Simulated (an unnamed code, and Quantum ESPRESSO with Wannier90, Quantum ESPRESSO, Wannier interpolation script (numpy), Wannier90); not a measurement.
**free-standing square Pd monolayer, spacing 2.603 A: Hall conductivities by two programs**

The same cell of free-standing square Pd monolayer, spacing 2.603 A goes through two programs. Which numbers are robust?

Calculated with the unnamed code, and Quantum ESPRESSO with Wannier90; PBE, plane waves, spinors with spin–orbit coupling; Wannier interpolation.

Most raw output is cut from this account.

In doubt: a PseudoDojo file used here is known to give poor structures and forces (steps 5, 6, 7, 9), which bears on pressures, cells, forces and phonons.

### Step 1. Starting point

The cell holds 1 atom: 1 Pd. Its edges and angles: a = 2.603 Å, b = 2.603 Å, c = 14.000 Å, α = 90.0°, β = 90.0°, γ = 90.0°. model lattice. Vacuum lies along c.

 

### Step 2. SCF on spinors, the unnamed code

Without spin–orbit coupling the anomalous Hall conductivity of a collinear magnet vanishes, so the run uses two-component states. It also sets the energy scale for the windows of the Wannier step. With the coupling on, the direction of the moments lowers the symmetry and decides which components may be finite. A path through the zone is solved too, as a test for the model.

Starting order: parallel moments, majority spin along (0.00, 0.00, 1.00).

Input file input.yaml:

```yaml
crystal:
  lattice:
    - [2.603, 0.0, 0.0]
    - [0.0, 2.603, 0.0]
    - [0.0, 0.0, 14.0]
  atoms:
    - { symbol: Pd, position: [0.0, 0.0, 0.5], spin: 0.6, spin_axis: [0.0, 0.0, 1.0] }
kpoints:
  mp_grid: { grid: [8, 8, 1] }
  band_path:
    path: [[0.0, 0.0, 0.0], [0.0, 0.5, 0.0], [0.5, 0.5, 0.0], [0.0, 0.0, 0.0]]
    npoints: 15
scf:
  occupations: { method: fermi_dirac, width: 0.05 }
  n_extra_bands: 10
  max_iter: 120
hamiltonian:
  xc: pbe
  pseudopotentials: { kind: nc_fr }
magnetization:
  noncollinear: true
  spin_orbit: true
basis:
  ecutwfc: 890.0
output:
  write_bands: true
  eigenvalues: true
checkpoint:
  write: ck
```

Run with:

```
> dft run input.yaml --threads 2 --pin off --max-ram 6144MiB --backend cpu --events-out ev --progress --plain --runs-dir out
```

Elapsed: 41 s, on 2 threads of Arm Neoverse V2, shared host; peak memory 0.68 GiB.

Read from the output:

```yaml
fermi_energy: -1.791 eV
magnetization: 0.3397 μB
```

The run ends ferromagnetic, in the typed pattern.

The cutoff lies under the one recommended for these potentials, to save time; total energies need not be converged at it.

### Step 3. The Wannier set

Hall sums need up to millions of k-points, far too many to solve directly. Wannier functions carry the Hamiltonian from a coarse mesh to any point. States in the frozen window are kept exactly on the mesh, and the wide outer window gives the s and p orbitals states to project on.

Trial orbitals: Pd 5s, Pd 5p and Pd 4d (18 spinor functions). The windows are counted from the Fermi energy of the run before: outer to 38.0 eV above it, frozen to 3.0 eV.

input.yaml, the sections that differ from step 2:

```yaml
kpoints:
  mp_grid: { grid: [8, 8, 1] }
checkpoint:
  read: ck
  post_process_only: true
output:
  wannier:
    kmesh: [5, 5, 1]
    projections:
      - { species: Pd, l: s, shell: 5 }
      - { species: Pd, l: p, shell: 5 }
      - { species: Pd, l: d, shell: 4 }
    seedname: w
    disentanglement: { window: [-6.28, 36.21], frozen_window: [-6.28, 1.21] }
# crystal, scf, hamiltonian, magnetization, basis: as in step 2
```

The job ended after 1.9 min (2 threads; peak memory 0.9 GiB; 3.7 min of CPU time).

The run warns that some states missed the solver's threshold; the test on the path below shows whether that reached the model.

The run wrote the overlaps, projections and energies for the next step.

### Step 4. Berry-phase sums

The Berry curvature peaks sharply where spin–orbit coupling splits states near the Fermi energy, so the sum is repeated on finer meshes, and a temperature smooths the occupation step.

A script picks the subspace from the projections, lowers the spread by a short descent, and takes spin and orbital operators from the orthonormalised projections. Pairs of states closer than 0.02 eV are damped in the spin and orbital sums (the key broadening serves the optics alone). Meshes are rounded to multiples of the Wannier mesh, and the results are averaged over the point group, which imposes its zeros and equalities. The tops of the windows are set anew from the energies on the Wannier mesh. The key l_leaves_out drops the listed p shells from the orbital operator. The cell holds 14.0 Å along the normal, vacuum included. Logs give S/cm of that cell; tables and results give the sheet's conductance, and components with a current or field along the normal have no meaning. The axis is that of the majority spin, which the programs print as a positive magnetization.

Input file berry.in:

```
seed = w
model = projections
fermi_energy = -1.79098
temperature = 300
threads = 2
electrons = 10
moments = 0.000 -0.000 0.304
meshes = 65 65 1  135 135 1  200 200 1
reduce_mesh = true
outer_window = -6.28 36.03
frozen_window = -6.28 1.21
subspace_iterations = 15
spread_steps = 150
start = atomic
l_leaves_out = 2  # p shells of the metals
broadening = 0.2
plane = -0.5 -0.5 -0.0  1 0 0  0 1 0
plane_points = 61
node_window = 0.2
node_mesh = 14
tight_binding_limit = true
bands_file = bands.tsv
path = 0 0 0  0 0.5 0  0.5 0.5 0  0 0 0
check_window = 1.5
```

Run with:

```
> python berry.py berry.in
```

Run time: 8.3 s. Hardware: 2 threads; peak memory 0.2 GiB.

The model follows the run's bands within 1.5 eV of the Fermi energy to 7.4 meV r.m.s. and 39 meV at worst, inside the 50 and 400 meV that were set as limits.

On the meshes from coarse to fine the Hall conductance at 300 K reads 0.517, 0.518 and 0.516 e²/h. The last step changes it by under 1 %, so at the Fermi energy the sum has settled for this model.

On the meshes from coarse to fine the spin Hall component z:xy at 300 K reads -0.151, -0.151 and -0.151 (hbar/e) e²/h. The last step changes it by under 1 %, so at the Fermi energy the sum has settled for this model.

T = 300 K, mesh [200, 200, 1]. The anomalous Hall conductivity, xy by shift of the Fermi energy, zero at the neutral filling:

shift of the Fermi energy (eV), anomalous Hall conductivity, xy (e²/h) and a bar from the least value:
```
    -1.50      0.150 ###################
    -1.40     -0.188 ############
    -1.30     -0.773 #
    -1.20     -0.838 
    -1.10     -0.625 ####
    -1.00      0.265 #####################
    -0.90      0.730 ##############################
    -0.80      0.102 ##################
    -0.65     -0.083 ##############
    -0.55      0.705 ##############################
    -0.45      0.444 #########################
    -0.35     -0.395 ########
    -0.25     -0.644 ####
    -0.15     -0.002 ################
    -0.05      0.435 ########################
     0.00      0.516 ##########################
     0.05      0.573 ###########################
     0.15      0.514 ##########################
     0.25      0.179 ###################
     0.35      0.053 #################
     0.45      0.027 #################
     0.55      0.018 ################
     0.65      0.014 ################
     0.80      0.010 ################
     0.90      0.009 ################
     1.00      0.008 ################
     1.10      0.007 ################
     1.20      0.007 ################
     1.30      0.006 ################
     1.40      0.007 ################
     1.50      0.007 ################
```

T = 300 K, mesh [200, 200, 1]. The spin Hall conductivity, z:xy by shift of the Fermi energy, zero at the neutral filling:

shift of the Fermi energy (eV), spin Hall conductivity, z:xy ((hbar/e) e²/h) and a bar from the least value:
```
    -1.50       0.26 #########
    -1.40       0.50 #############
    -1.35       0.62 ##############
    -1.25       0.87 ##################
    -1.20       1.07 #####################
    -1.10       1.65 #############################
    -1.00       1.75 ##############################
    -0.95       1.59 ############################
    -0.85       1.52 ###########################
    -0.75       1.21 #######################
    -0.70       0.89 ##################
    -0.60       0.52 #############
    -0.55       0.59 ##############
    -0.45       0.55 #############
    -0.35       0.02 ######
    -0.30      -0.24 ##
    -0.20      -0.40 
    -0.10      -0.19 ###
    -0.05      -0.16 ###
     0.00      -0.15 ###
     0.05      -0.17 ###
     0.10      -0.20 ###
     0.20      -0.14 ####
     0.30      -0.02 #####
     0.35       0.01 ######
     0.45       0.03 ######
     0.55       0.04 ######
     0.60       0.04 ######
     0.70       0.05 ######
     0.75       0.05 ######
     0.85       0.05 ######
     0.95       0.05 ######
     1.00       0.05 ######
     1.10       0.05 ######
     1.20       0.05 ######
     1.25       0.05 ######
     1.35       0.05 ######
     1.40       0.05 ######
     1.50       0.05 ######
```

### Step 5. The state with spin–orbit coupling, Quantum ESPRESSO

The second program starts from the same cell and the same pattern of moments (typed as fractions of the valence charge, somewhat larger).

Starting order: parallel moments, majority spin along (0.00, 0.00, 1.00).

Input file scf.in:

```
&control
  calculation = 'scf', prefix = 'w', outdir = './tmp', pseudo_dir = './pseudo'
/
&system
  ibrav = 0, nat = 1, ntyp = 1
  ecutwfc = 70
  occupations = 'smearing', smearing = 'fd', degauss = 0.003675
  nbnd = 29
  noncolin = .true., lspinorb = .true.
  starting_magnetization(1) = 0.050, angle1(1) = 0.0000, angle2(1) = 0.0000
/
&electrons
  conv_thr = 1e-09, mixing_beta = 0.4, mixing_mode = 'plain', electron_maxstep = 100
/
CELL_PARAMETERS angstrom
 2.60300000 0.00000000 0.00000000
 0.00000000 2.60300000 0.00000000
 0.00000000 0.00000000 14.00000000
ATOMIC_SPECIES
 Pd 1.0 Pd.upf
ATOMIC_POSITIONS crystal
 Pd 0.00000000 0.00000000 0.50000000
K_POINTS automatic
 8 8 1 0 0 0
```

Run with:

```
> OMP_NUM_THREADS=1 mpirun -n 2 pw.x -nk 2 -in scf.in > scf.out
```

Numbers from this step:

```
Fermi energy           : -1.791 eV
magnetization          : 0, 0, 0.34 μB
absolute magnetization : 0.35 μB
```

The run ends ferromagnetic, in the typed pattern.

### Step 6. States on the Wannier mesh

This interface needs every point of a uniform mesh, without symmetry, and many empty states for the outer window.

Input file nscf.in:

```
&control
  calculation = 'nscf', prefix = 'w', outdir = './tmp', pseudo_dir = './pseudo', verbosity = 'low'
/
&system
  ibrav = 0, nat = 1, ntyp = 1
  ecutwfc = 70
  occupations = 'smearing', smearing = 'fd', degauss = 0.003675
  nbnd = 89
  noncolin = .true., lspinorb = .true.
  starting_magnetization(1) = 0.050, angle1(1) = 0.0000, angle2(1) = 0.0000
  nosym = .true., noinv = .true.
/
&electrons
  conv_thr = 1e-09, mixing_beta = 0.4, mixing_mode = 'plain', electron_maxstep = 100, diago_full_acc = .true.
/
CELL_PARAMETERS angstrom
 2.60300000 0.00000000 0.00000000
 0.00000000 2.60300000 0.00000000
 0.00000000 0.00000000 14.00000000
ATOMIC_SPECIES
 Pd 1.0 Pd.upf
ATOMIC_POSITIONS crystal
 Pd 0.00000000 0.00000000 0.50000000
K_POINTS crystal
25
 0.0000000000 0.0000000000 0.0000000000 0.04000000
 0.0000000000 0.2000000000 0.0000000000 0.04000000
 0.0000000000 0.4000000000 0.0000000000 0.04000000
 ... (the rest of the uniform mesh)
```

Run with:

```
> OMP_NUM_THREADS=1 mpirun -n 2 pw.x -nk 2 -in nscf.in > nscf.out
```

### Step 7. Overlaps, projections and spin matrices

Overlaps between neighbouring points give spreads and the position operator; the spin matrices serve the spin current.

Input file pw2wan.in:

```
&inputpp
  outdir = './tmp', prefix = 'w', seedname = 'w'
  write_mmn = .true., write_amn = .true., write_spn = .true., spn_formatted = .true.
/
```

Run with:

```
> OMP_NUM_THREADS=1 mpirun -n 2 pw2wannier90.x -in pw2wan.in > pw2wannier90.out
```

### Step 8. Wannier90

The subspace is chosen for smoothness across the zone with the frozen states kept; with no localisation steps the functions are the projections of the trial orbitals on that subspace.

Input file w.win:

```
num_wann = 18
num_bands = 81
exclude_bands = 1-8
dis_win_max = 27.65
dis_froz_max = 1.21
dis_num_iter = 100
dis_conv_tol = 1e-7
dis_mix_ratio = 0.8
num_iter = 0
conv_tol = 1e-6
conv_window = 4
num_print_cycles = 50
guiding_centres = true
spinors = true
spn_formatted = true
write_u_matrices = true
begin projections
f=0.000000,0.000000,0.500000:s;p;d
end projections
begin unit_cell_cart
ang
 2.60300000 0.00000000 0.00000000
 0.00000000 2.60300000 0.00000000
 0.00000000 0.00000000 14.00000000
end unit_cell_cart
begin atoms_frac
Pd 0.00000000 0.00000000 0.50000000
end atoms_frac
mp_grid = 5 5 1
begin kpoints
 0.0000000000 0.0000000000 0.0000000000
 0.0000000000 0.2000000000 0.0000000000
 0.0000000000 0.4000000000 0.0000000000
 ... (the rest of the uniform mesh)
end kpoints
```

Run with:

```
> OMP_NUM_THREADS=1 mpirun -n 2 wannier90.x w > wannier90.out
```

Wannier90's subspace iteration was stopped at its cap, which is common practice; the check of the interpolation is the first test of the model.

This step gave:

```yaml
gauge_invariant_spread: 16.60 Å²
diagonal_spread: 0.001019 Å²
off_diagonal_spread: 9.967 Å²
total_spread: 26.57 Å²
```

Interpolated by postw90 (geninterp) along a path through the zone, the model misses the run's bands near the Fermi energy by 20 meV r.m.s. (171 meV at most).

### Step 9. Berry-phase sums

The same sums are made on Wannier90's model.

A script takes Wannier90's subspace and gauge as they are, with no iterations of its own, and reads the exact spin matrices. Pairs of states closer than 0.02 eV are damped in the spin and orbital sums (the key broadening serves the optics alone). Meshes are rounded to multiples of the Wannier mesh, and the results are averaged over the point group, which imposes its zeros and equalities. The cell holds 14.0 Å along the normal, vacuum included. Logs give S/cm of that cell; tables and results give the sheet's conductance, and components with a current or field along the normal have no meaning. The axis is that of the majority spin, which the programs print as a positive magnetization.

Input file berry.in:

```
seed = w
model = wannier90
reduce_mesh = true
fermi_energy = -1.79113
temperature = 300
threads = 2
electrons = 10
moments = -0.000 -0.000 0.327
meshes = 65 65 1  135 135 1  200 200 1
outer_window = -6.33 27.65
frozen_window = -6.33 1.21
broadening = 0.1
plane = -0.5 -0.5 -0.0  1 0 0  0 1 0
plane_points = 61
node_window = 0.2
node_mesh = 14
```

Run with:

```
> python berry.py berry.in
```

It took 5.1 s on 2 threads; peak memory 0.13 GiB.

The model follows the run's bands within 1.5 eV of the Fermi energy to 20 meV r.m.s. and 171 meV at worst, inside the 50 and 400 meV that were set as limits.

On the meshes from coarse to fine the Hall conductance at 300 K reads 0.440, 0.440 and 0.439 e²/h. The last step changes it by under 1 %, so at the Fermi energy the sum has settled for this model.

On the meshes from coarse to fine the spin Hall component z:xy at 300 K reads -0.191, -0.191 and -0.191 (hbar/e) e²/h. The last step changes it by under 1 %, so at the Fermi energy the sum has settled for this model.

### Step 10. Side by side

Potentials: norm-conserving in the unnamed code, norm-conserving in Quantum ESPRESSO (the same PseudoDojo files). Cutoffs 890 and 952.4 eV, self-consistent meshes 8×8×1 and 8×8×1, smearing 0.05 and 0.05 eV.

```csv
quantity,unnamed code,Quantum ESPRESSO
"Hall conductivity, xy (e²/h)",0.516,0.439
"Nernst conductivity, xy (nA/K)",-0.405,-0.469
spin Hall conductivity ((hbar/e) e²/h),-0.151,-0.191
"miss along the path near the Fermi energy, r.m.s. (eV)",0.007423,0.0202
```

The runs together. Table of anomalous Hall conductivity by shift of the Fermi energy, zero at the neutral filling:

```csv
shift of the Fermi energy (eV),unnamed code (e²/h),Quantum ESPRESSO (e²/h)
-1.50,0.15,0.124
-1.40,-0.188,-0.103
-1.30,-0.773,-0.73
-1.20,-0.838,-0.896
-1.10,-0.625,-0.703
-1.00,0.265,-0.023
-0.90,0.73,0.727
-0.80,0.102,0.123
-0.65,-0.083,0.306
-0.55,0.705,0.911
-0.45,0.444,0.029
-0.35,-0.395,-0.562
-0.25,-0.644,-0.58
-0.15,-0.002,-0.112
-0.05,0.435,0.354
0.00,0.516,0.439
0.05,0.573,0.51
0.15,0.514,0.523
0.25,0.179,0.214
0.35,0.053,0.056
0.45,0.027,0.026
0.55,0.018,0.018
0.65,0.014,0.013
0.80,0.01,0.01
0.90,0.009,0.009
1.00,0.008,0.008
1.10,0.007,0.007
1.20,0.007,0.007
1.30,0.006,0.006
1.40,0.007,0.006
1.50,0.007,0.007
```

### Step 11. By hand

The log gives 121.4 S/cm for a cell 14.00 Å high. A sheet's conductance is that value times the height: 121.4 S/cm × 14.00×10⁻⁸ cm = 1.700×10⁻⁵ S. One quantum is e²/h = 3.874×10⁻⁵ S, so the sheet carries 0.439 e²/h, whatever the vacuum.

### Step 12. Results

| Item | Value |
| --- | --- |
| Hall conductivity, xy, the unnamed code | 0.516 e²/h |
| Hall conductivity, xy, Quantum ESPRESSO | 0.439 e²/h |
| spin Hall conductivity, the unnamed code | -0.151 (hbar/e) e²/h |
| spin Hall conductivity, Quantum ESPRESSO | -0.191 (hbar/e) e²/h |

The Hall conductivities, 0.516 and 0.439, differ by 15 % of the larger. The spin Hall conductivities, -0.151 and -0.191, differ by 21 % of the larger, more than the last mesh step of either sum. The cause can lie in the models or in the self-consistent states themselves; these runs don't tell which. A shift of the Fermi energy by ±0.1 eV moves the largest component of the unnamed-code model between 0.335 and 0.585 e²/h, so doping, disorder or another functional can change it much. Leaving out the off-diagonal position elements (the tight-binding limit) moves the Hall vector by 1.6 %. Over the scan the two curves (xy) lie furthest apart at a shift of -0.60 eV (0.502 against 0.918), which is 45 % of the larger curve's peak. Both models are summed by one script on like meshes, so this tests the states and the Wannier functions, not the sum. The spin operators differ too: projected for the unnamed code, exact for Quantum ESPRESSO. The self-consistent runs give net moments of 0.34 and 0.34 μB a cell. In the results only the spin Hall component with the spin along the moments is given; where spin–orbit splittings are small, it also hangs on the damping of close pairs (0.02 eV here). Only the intrinsic part is computed; wherever there are carriers, scattering adds side-jump and skew parts of either sign. The typed magnetic state was kept; it was not shown to be the lowest, and a real sample may order otherwise. The atoms were not relaxed.

[Logs and program files are shortened in this print: banners, set-up blocks, solver, clock and traceback lines can be left out without a mark of their own.]

[Logs are printed without paths, hosts, clocks, repeated set-up lines and the standing remarks that a program may print on its own settings, such as how far it seeks lower states.]

[Hosts, paths, dates, database ids (printed as entryN), source tags and the programs' standing remarks are cut or masked in the printed files.]

[Where a cell is said to come from a database of computed structures, the database is the Materials Project.]

[Lattice constants of own cells that a recipe calls measured were typed without a cited source.]

[This study's Quantum ESPRESSO runs used version 7.5.]
